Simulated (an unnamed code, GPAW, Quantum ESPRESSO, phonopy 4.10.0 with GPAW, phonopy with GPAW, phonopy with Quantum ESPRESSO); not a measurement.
# Te2Pb (P-6m2): converging finite-displacement phonons, part 2 of 2

Wanted: convergence of finite-displacement phonons of Te2Pb (P-6m2).

Quantum ESPRESSO 7.5; DFT LDA, scalar-relativistic, plane waves, JTH PAW pseudopotentials (first level; the others are named where they enter).

So far, highest optical zone-centre mode (no LO-TO term) (cm⁻¹): step 5 (force constants by phonopy, Quantum ESPRESSO LDA (own cell)) 86.6; step 7 (from forces to phonons, cutoff 800 eV, LDA, phonopy 4.10.0 with GPAW) 81.7.

## Step 10: Force constants by phonopy, cutoff 200 eV

Level of this step: DFT LDA, scalar-relativistic, plane waves, GPAW PAW setups (phonopy 4.10.0 with GPAW).

Contents of phonons.py:

```python
import numpy as np
import phonopy

ph = phonopy.load('phonopy_disp.yaml', produce_fc=False, is_nac=False)
f = np.load('forces.npy')
ph.forces = f - f.mean(axis=1, keepdims=True)
ph.produce_force_constants()
ph.symmetrize_force_constants()
ph.run_qpoints([[0, 0, 0]])
print('THz', np.round(ph.qpoints.frequencies[0], 3))
ph.set_irreps([0, 0, 0], degeneracy_tolerance=0.05)
ph.show_irreps()
```

On the command line:

```
$ python phonons.py
```

Log:

```text
THz [-0.    -0.     0.     1.411  1.411  1.506  1.506  2.395  2.499]

-------------------------------
  Irreducible representations
-------------------------------
q-point: [0. 0. 0.]
Point group: -6m2
Point group at q-point: -6m2

Original rotation matrices:

     1         2         3         4         5         6
 --------  --------  --------  --------  --------  --------
  1  0  0  -1  1  0   0 -1  0   1  0  0  -1  1  0   0 -1  0
  0  1  0  -1  0  0   1 -1  0   0  1  0  -1  0  0   1 -1  0
  0  0  1   0  0 -1   0  0  1   0  0 -1   0  0  1   0  0 -1

     7         8         9        10        11        12
 --------  --------  --------  --------  --------  --------
[...]
Transformation matrix:

 1.000  0.000  0.000
 0.000  1.000  0.000
 0.000  0.000  1.000

Rotation matrices after transformation matrix:

     E        S3        C3        sgh       C3        S3
 --------  --------  --------  --------  --------  --------
[...]
C'2       sgv       C'2       sgv       C'2       sgv
 --------  --------  --------  --------  --------  --------
[...]
-1  0  0   1 -1  0   0  1  0  -1  0  0   1 -1  0   0  1  0
  0  0 -1   0  0  1   0  0 -1   0  0  1   0  0 -1   0  0  1

Character table:

  1 (  -0.000): Not found. Try adjusting tolerance value in IRREPS.
    ( 3,   0.0) ( 2, 180.0) ( 0,   0.0) ( 1,   0.0) ( 0,   0.0) ( 2, 180.0)
    ( 1, 180.0) ( 1,   0.0) ( 1, 180.0) ( 1,   0.0) ( 1, 180.0) ( 1,   0.0)

  4 (   1.411): E'
    ( 2,   0.0) ( 1, 180.0) ( 1, 180.0) ( 2,   0.0) ( 1, 180.0) ( 1, 180.0)
[...]
6 (   1.506): E''
[...]
8 (   2.395): A2''
[...]
9 (   2.499): A1'
    ( 1,   0.0) ( 1,   0.0) ( 1,   0.0) ( 1,   0.0) ( 1,   0.0) ( 1,   0.0)
    ( 1,   0.0) ( 1,   0.0) ( 1,   0.0) ( 1,   0.0) ( 1,   0.0) ( 1,   0.0)
```

The highest optical mode goes from 87 cm⁻¹ in the first run to 83 cm⁻¹ in the same cell.

## Step 11: The two compared: Quantum ESPRESSO LDA JTH PAW 40 (own cell) and GPAW LDA 200

Modes are paired by rank here, not by symmetry.

Worked out from the results:

```yaml
root_mean_square_difference: 3.53 cm⁻¹
largest_difference: 5.53 cm⁻¹
```

Mode numbers are those of the first run; the acoustic modes at Γ are left out. Frequencies side by side, by row:

```csv
q (reciprocal lattice),mode,Quantum ESPRESSO LDA JTH PAW 40 (own cell) (cm⁻¹),GPAW LDA 200 (cm⁻¹)
0 0 0,4,41.54,47.07
0 0 0,5,41.54,47.07
0 0 0,6,49.18,50.24
0 0 0,7,49.18,50.24
0 0 0,8,79.08,79.89
0 0 0,9,86.62,83.37
```

The largest difference on the solved modes is 5.5 cm⁻¹, 6.4 % of the first level's highest frequency, between 42 and 47 cm⁻¹ as paired by rank.

## Step 12: Displaced cells, cutoff 300 eV

Contents of forces.py:

```python
import os
import numpy as np
from ase.io import read, write
from gpaw import GPAW, PW, FermiDirac
from glob import glob
from ase.parallel import parprint, world

def calculator(label):
    return GPAW(mode=PW(300), xc='LDA', kpts={'size': (15, 15, 1), 'gamma': True}, occupations=FermiDirac(0.1),
                convergence={'forces': 1e-4, 'density': 1e-7}, maxiter=200, txt=label + '.txt')

forces = []
for name in sorted(glob('POSCAR-*')):
    atoms = read(name, format='vasp')
    atoms.calc = calculator(name.replace('POSCAR', 'disp'))
    forces.append(atoms.get_forces())
    parprint(name, 'energy', round(atoms.get_potential_energy(), 6), 'eV  largest force', round(float(abs(forces[-1]).max()), 5), 'eV/A', flush=True)
if world.rank == 0:
    np.save('forces.npy', np.array(forces))
```

Contents of POSCAR:

```
Pb Te
 1.0000000000000000
     3.4156661999723683    0.0000000000000000    0.0000000000000000
    -1.7078330999861842    2.9580537000239291    0.0000000000000000
     0.0000000000000000    0.0000000000000000   20.0000000000000000
 Pb  Te 
   1   2
Direct
  0.3333333333333334  0.6666666666666666  0.5000000000000000
  0.6666666666666666  0.3333333333333334  0.6306014000000000
  0.6666666666666666  0.3333333333333334  0.3693986000000000
```

Contents of displace.py:

```python
import phonopy
from phonopy.interface.calculator import read_crystal_structure, write_supercells_with_displacements

cell, info = read_crystal_structure('POSCAR', interface_mode='vasp')
ph = phonopy.Phonopy(cell, supercell_matrix=[1, 1, 1], primitive_matrix='P')
ph.generate_displacements(distance=0.02, is_diagonal=False)
write_supercells_with_displacements('vasp', ph.supercell, ph.supercells_with_displacements)
ph.save('phonopy_disp.yaml')
print(len(ph.supercells_with_displacements), 'displaced supercells of', len(ph.supercell), 'atoms')
```

On the command line:

```
$ python displace.py
$ mpirun -n 4 gpaw python forces.py
```

Log:

```text
POSCAR-001 energy -11.125422 eV  largest force 0.0533 eV/A
POSCAR-002 energy -11.125128 eV  largest force 0.07502 eV/A
POSCAR-003 energy -11.125409 eV  largest force 0.05368 eV/A
POSCAR-004 energy -11.12378 eV  largest force 0.09438 eV/A
POSCAR-005 energy -11.126446 eV  largest force 0.03343 eV/A
```

The largest force components lie between 0.033 and 0.094 eV/Å.

## Step 13: From forces to phonons, cutoff 300 eV

phonons.py is that of step 10.

On the command line:

```
$ python phonons.py
```

Log:

```text
THz [-0.     0.     0.     1.17   1.17   1.447  1.447  2.17   2.435]

-------------------------------
  Irreducible representations
-------------------------------
q-point: [0. 0. 0.]
Point group: -6m2
Point group at q-point: -6m2

Original rotation matrices:

     1         2         3         4         5         6
 --------  --------  --------  --------  --------  --------
  1  0  0  -1  1  0   0 -1  0   1  0  0  -1  1  0   0 -1  0
  0  1  0  -1  0  0   1 -1  0   0  1  0  -1  0  0   1 -1  0
  0  0  1   0  0 -1   0  0  1   0  0 -1   0  0  1   0  0 -1

     7         8         9        10        11        12
 --------  --------  --------  --------  --------  --------
[...]
Transformation matrix:

 1.000  0.000  0.000
 0.000  1.000  0.000
 0.000  0.000  1.000

Rotation matrices after transformation matrix:

     E        S3        C3        sgh       C3        S3
 --------  --------  --------  --------  --------  --------
[...]
C'2       sgv       C'2       sgv       C'2       sgv
 --------  --------  --------  --------  --------  --------
[...]
-1  0  0   1 -1  0   0  1  0  -1  0  0   1 -1  0   0  1  0
  0  0 -1   0  0  1   0  0 -1   0  0  1   0  0 -1   0  0  1

Character table:

  1 (  -0.000): Not found. Try adjusting tolerance value in IRREPS.
    ( 3,   0.0) ( 2, 180.0) ( 0,   0.0) ( 1,   0.0) ( 0,   0.0) ( 2, 180.0)
    ( 1, 180.0) ( 1,   0.0) ( 1, 180.0) ( 1,   0.0) ( 1, 180.0) ( 1,   0.0)

  4 (   1.170): E'
    ( 2,   0.0) ( 1, 180.0) ( 1, 180.0) ( 2,   0.0) ( 1, 180.0) ( 1, 180.0)
[...]
6 (   1.447): E''
[...]
8 (   2.170): A2''
[...]
9 (   2.435): A1'
    ( 1,   0.0) ( 1,   0.0) ( 1,   0.0) ( 1,   0.0) ( 1,   0.0) ( 1,   0.0)
    ( 1,   0.0) ( 1,   0.0) ( 1,   0.0) ( 1,   0.0) ( 1,   0.0) ( 1,   0.0)
```

The highest optical mode goes from 87 cm⁻¹ in the first run to 81 cm⁻¹ in the same cell.

## Step 14: The two compared: Quantum ESPRESSO LDA JTH PAW 40 (own cell) and GPAW LDA 300

Modes are paired by rank here, not by symmetry.

Worked out from the results:

| Property | Result |
| --- | --- |
| root-mean-square difference | 3.83 cm⁻¹ |
| largest difference | 6.68 cm⁻¹ |

Mode numbers are those of the first run; the acoustic modes at Γ are left out. Frequencies side by side, by row:

```
q (reciprocal lattice)  mode  Quantum ESPRESSO LDA JTH PAW 40 (own cell) (cm⁻¹)  GPAW LDA 300 (cm⁻¹)
                 0 0 0     4                                              41.54                39.02
                 0 0 0     5                                              41.54                39.02
                 0 0 0     6                                              49.18                48.27
                 0 0 0     7                                              49.18                48.27
                 0 0 0     8                                              79.08                 72.4
                 0 0 0     9                                              86.62                81.23
```

The largest difference on the solved modes is 6.7 cm⁻¹, 7.7 % of the first level's highest frequency, between 79 and 72 cm⁻¹ as paired by rank.

## Step 15: Forces on displaced atoms, cutoff 400 eV

Edit forces.py of step 12 so:

```diff
@@ -8,3 +8,3 @@
 def calculator(label):
-    return GPAW(mode=PW(300), xc='LDA', kpts={'size': (15, 15, 1), 'gamma': True}, occupations=FermiDirac(0.1),
+    return GPAW(mode=PW(400), xc='LDA', kpts={'size': (15, 15, 1), 'gamma': True}, occupations=FermiDirac(0.1),
                 convergence={'forces': 1e-4, 'density': 1e-7}, maxiter=200, txt=label + '.txt')
```

POSCAR is that of step 12.

displace.py is that of step 12.

On the command line:

```
$ python displace.py
$ mpirun -n 4 gpaw python forces.py
```

Log:

```text
POSCAR-001 energy -11.63994 eV  largest force 0.06107 eV/A
POSCAR-002 energy -11.639629 eV  largest force 0.0833 eV/A
POSCAR-003 energy -11.639928 eV  largest force 0.06146 eV/A
POSCAR-004 energy -11.638143 eV  largest force 0.10278 eV/A
POSCAR-005 energy -11.641114 eV  largest force 0.04117 eV/A
```

The largest force components lie between 0.041 and 0.10 eV/Å.

## Step 16: From forces to phonons, cutoff 400 eV

phonons.py is that of step 13.

On the command line:

```
$ python phonons.py
```

Log:

```text
THz [-0.    -0.     0.     1.193  1.193  1.463  1.463  2.208  2.449]

-------------------------------
  Irreducible representations
-------------------------------
q-point: [0. 0. 0.]
Point group: -6m2
Point group at q-point: -6m2

Original rotation matrices:

     1         2         3         4         5         6
 --------  --------  --------  --------  --------  --------
  1  0  0  -1  1  0   0 -1  0   1  0  0  -1  1  0   0 -1  0
  0  1  0  -1  0  0   1 -1  0   0  1  0  -1  0  0   1 -1  0
  0  0  1   0  0 -1   0  0  1   0  0 -1   0  0  1   0  0 -1

     7         8         9        10        11        12
 --------  --------  --------  --------  --------  --------
[...]
Transformation matrix:

 1.000  0.000  0.000
 0.000  1.000  0.000
 0.000  0.000  1.000

Rotation matrices after transformation matrix:

     E        S3        C3        sgh       C3        S3
 --------  --------  --------  --------  --------  --------
[...]
C'2       sgv       C'2       sgv       C'2       sgv
 --------  --------  --------  --------  --------  --------
[...]
-1  0  0   1 -1  0   0  1  0  -1  0  0   1 -1  0   0  1  0
  0  0 -1   0  0  1   0  0 -1   0  0  1   0  0 -1   0  0  1

Character table:

  1 (  -0.000): Not found. Try adjusting tolerance value in IRREPS.
    ( 3,   0.0) ( 2, 180.0) ( 0,   0.0) ( 1,   0.0) ( 0,   0.0) ( 2, 180.0)
    ( 1, 180.0) ( 1,   0.0) ( 1, 180.0) ( 1,   0.0) ( 1, 180.0) ( 1,   0.0)

  4 (   1.193): E'
    ( 2,   0.0) ( 1, 180.0) ( 1, 180.0) ( 2,   0.0) ( 1, 180.0) ( 1, 180.0)
[...]
6 (   1.463): E''
[...]
8 (   2.208): A2''
[...]
9 (   2.449): A1'
    ( 1,   0.0) ( 1,   0.0) ( 1,   0.0) ( 1,   0.0) ( 1,   0.0) ( 1,   0.0)
    ( 1,   0.0) ( 1,   0.0) ( 1,   0.0) ( 1,   0.0) ( 1,   0.0) ( 1,   0.0)
```

The highest optical mode goes from 87 cm⁻¹ in the first run to 82 cm⁻¹ in the same cell.

## Step 17: The two compared: Quantum ESPRESSO LDA JTH PAW 40 (own cell) and GPAW LDA 400

Modes are paired by rank here, not by symmetry.

Numbers from this step:

| Item | Value |
| --- | --- |
| root-mean-square difference | 3.16 cm⁻¹ |
| largest difference | 5.42 cm⁻¹ |

Mode numbers are those of the first run; the acoustic modes at Γ are left out. Frequencies side by side, by row:

```csv
q (reciprocal lattice),mode,Quantum ESPRESSO LDA JTH PAW 40 (own cell) (cm⁻¹),GPAW LDA 400 (cm⁻¹)
0 0 0,4,41.54,39.79
0 0 0,5,41.54,39.79
0 0 0,6,49.18,48.8
0 0 0,7,49.18,48.8
0 0 0,8,79.08,73.66
0 0 0,9,86.62,81.7
```

The largest difference on the solved modes is 5.4 cm⁻¹, 6.3 % of the first level's highest frequency, between 79 and 74 cm⁻¹ as paired by rank.

## Step 18: Displaced cells, cutoff 550 eV

Edit forces.py of step 15 so:

```diff
@@ -8,3 +8,3 @@
 def calculator(label):
-    return GPAW(mode=PW(400), xc='LDA', kpts={'size': (15, 15, 1), 'gamma': True}, occupations=FermiDirac(0.1),
+    return GPAW(mode=PW(550), xc='LDA', kpts={'size': (15, 15, 1), 'gamma': True}, occupations=FermiDirac(0.1),
                 convergence={'forces': 1e-4, 'density': 1e-7}, maxiter=200, txt=label + '.txt')
```

POSCAR is that of step 15.

displace.py is that of step 15.

On the command line:

```
$ python displace.py
$ mpirun -n 4 gpaw python forces.py
```

Log:

```text
POSCAR-001 energy -11.750636 eV  largest force 0.05886 eV/A
POSCAR-002 energy -11.750327 eV  largest force 0.08111 eV/A
POSCAR-003 energy -11.750624 eV  largest force 0.05924 eV/A
POSCAR-004 energy -11.748884 eV  largest force 0.10057 eV/A
POSCAR-005 energy -11.751765 eV  largest force 0.03896 eV/A
```

The largest force components lie between 0.039 and 0.10 eV/Å.

## Step 19: From forces to phonons, cutoff 550 eV

phonons.py is that of step 16.

On the command line:

```
$ python phonons.py
```

Log:

```text
THz [-0.     0.     0.     1.191  1.191  1.463  1.463  2.206  2.449]

-------------------------------
  Irreducible representations
-------------------------------
q-point: [0. 0. 0.]
Point group: -6m2
Point group at q-point: -6m2

Original rotation matrices:

     1         2         3         4         5         6
 --------  --------  --------  --------  --------  --------
  1  0  0  -1  1  0   0 -1  0   1  0  0  -1  1  0   0 -1  0
  0  1  0  -1  0  0   1 -1  0   0  1  0  -1  0  0   1 -1  0
  0  0  1   0  0 -1   0  0  1   0  0 -1   0  0  1   0  0 -1

     7         8         9        10        11        12
 --------  --------  --------  --------  --------  --------
[...]
Transformation matrix:

 1.000  0.000  0.000
 0.000  1.000  0.000
 0.000  0.000  1.000

Rotation matrices after transformation matrix:

     E        S3        C3        sgh       C3        S3
 --------  --------  --------  --------  --------  --------
[...]
C'2       sgv       C'2       sgv       C'2       sgv
 --------  --------  --------  --------  --------  --------
[...]
-1  0  0   1 -1  0   0  1  0  -1  0  0   1 -1  0   0  1  0
  0  0 -1   0  0  1   0  0 -1   0  0  1   0  0 -1   0  0  1

Character table:

  1 (  -0.000): Not found. Try adjusting tolerance value in IRREPS.
    ( 3,   0.0) ( 2, 180.0) ( 0,   0.0) ( 1,   0.0) ( 0,   0.0) ( 2, 180.0)
    ( 1, 180.0) ( 1,   0.0) ( 1, 180.0) ( 1,   0.0) ( 1, 180.0) ( 1,   0.0)

  4 (   1.191): E'
    ( 2,   0.0) ( 1, 180.0) ( 1, 180.0) ( 2,   0.0) ( 1, 180.0) ( 1, 180.0)
[...]
6 (   1.463): E''
[...]
8 (   2.206): A2''
[...]
9 (   2.449): A1'
    ( 1,   0.0) ( 1,   0.0) ( 1,   0.0) ( 1,   0.0) ( 1,   0.0) ( 1,   0.0)
    ( 1,   0.0) ( 1,   0.0) ( 1,   0.0) ( 1,   0.0) ( 1,   0.0) ( 1,   0.0)
```

The highest optical mode goes from 87 cm⁻¹ in the first run to 82 cm⁻¹ in the same cell.

## Step 20: The two compared: Quantum ESPRESSO LDA JTH PAW 40 (own cell) and GPAW LDA 550

Modes are paired by rank here, not by symmetry.

Numbers from this step:

```
root-mean-square difference : 3.2 cm⁻¹
largest difference          : 5.49 cm⁻¹
```

Mode numbers are those of the first run; the acoustic modes at Γ are left out. Frequencies side by side, by row:

| q (reciprocal lattice) | mode | Quantum ESPRESSO LDA JTH PAW 40 (own cell) (cm⁻¹) | GPAW LDA 550 (cm⁻¹) |
| --- | --- | --- | --- |
| 0 0 0 | 4 | 41.54 | 39.73 |
| 0 0 0 | 5 | 41.54 | 39.73 |
| 0 0 0 | 6 | 49.18 | 48.8 |
| 0 0 0 | 7 | 49.18 | 48.8 |
| 0 0 0 | 8 | 79.08 | 73.59 |
| 0 0 0 | 9 | 86.62 | 81.68 |

The largest difference on the solved modes is 5.5 cm⁻¹, 6.3 % of the first level's highest frequency, between 79 and 74 cm⁻¹ as paired by rank.

## Step 21: The ladder

Results are set side by side.

Optical modes at the zone centre, no LO-TO term. Levels:

```csv
level,volume (Å³/atom),highest (cm⁻¹),median (cm⁻¹),lowest optical (cm⁻¹),imaginary modes
Quantum ESPRESSO LDA JTH PAW 40 (own cell),67.36,86.6,49.2,41.5,0
GPAW LDA 800,67.36,81.7,48.8,39.7,0
GPAW LDA 200,67.36,83.4,50.2,47.1,0
GPAW LDA 300,67.36,81.2,48.3,39,0
GPAW LDA 400,67.36,81.7,48.8,39.8,0
GPAW LDA 550,67.36,81.7,48.8,39.7,0
```

The highest mode spans 81.2 to 86.6 cm⁻¹ over the rows.

## Step 22: Outcome

| Item | Value |
| --- | --- |
| space group after relaxation | P-6m2 |
| highest and lowest optical mode, Quantum ESPRESSO LDA JTH PAW 40 (own cell) | 87 and 42 cm⁻¹ |
| highest and lowest optical mode, GPAW LDA 800 | 82 and 40 cm⁻¹ |
| highest and lowest optical mode, GPAW LDA 200 | 83 and 47 cm⁻¹ |
| highest and lowest optical mode, GPAW LDA 300 | 81 and 39 cm⁻¹ |
| highest and lowest optical mode, GPAW LDA 400 | 82 and 40 cm⁻¹ |
| highest and lowest optical mode, GPAW LDA 550 | 82 and 40 cm⁻¹ |
| highest optical zone-centre mode (no LO-TO term) (first level) | 86.6 cm⁻¹ |

Beside GPAW LDA 800, GPAW LDA 400 and GPAW LDA 550 hold all modes within the tolerance of 1 cm⁻¹, while GPAW LDA 200 moves one by 7.4 cm⁻¹. Against the plane-wave reference GPAW LDA 800 misses by 3.7 % of its highest frequency (root mean square), an offset that the series doesn't resolve (program, basis, potentials). With Quantum ESPRESSO LDA the optical modes of Te2Pb at the zone centre run from 42 to 87 cm⁻¹, so it is stable at Γ. No row of the table has an imaginary mode at the zone centre; other wavevectors were not solved. All members share one cell. These are harmonic frequencies at zero temperature: anharmonic shifts and linewidths and thermal expansion are left out. Spin-orbit coupling is left out, which can matter for the heavy elements here. The sheet is repeated along c with vacuum between and no cut of the Coulomb interaction. The functional closes or nearly closes the gap here, so the crystal was run with smearing as for a metal, whatever it is in nature. The unnamed code's run uses PAW files made for PBE under another functional. The sheet was typed on a prototype. The electrons are smeared by 0.1 eV in the forces, which acts like an electron temperature; in a metal or semimetal, modes can move by several per cent with it and with the k mesh.

[Host names and launcher messages were left out of these logs when they were recorded.]

[Logs are printed without paths, hosts, clocks, repeated set-up lines and the standing remarks that a program may print on its own settings, such as how far it seeks lower states.]

[Hosts, paths, dates, database ids (printed as entryN), source tags and the programs' standing remarks are cut or masked in the printed files.]
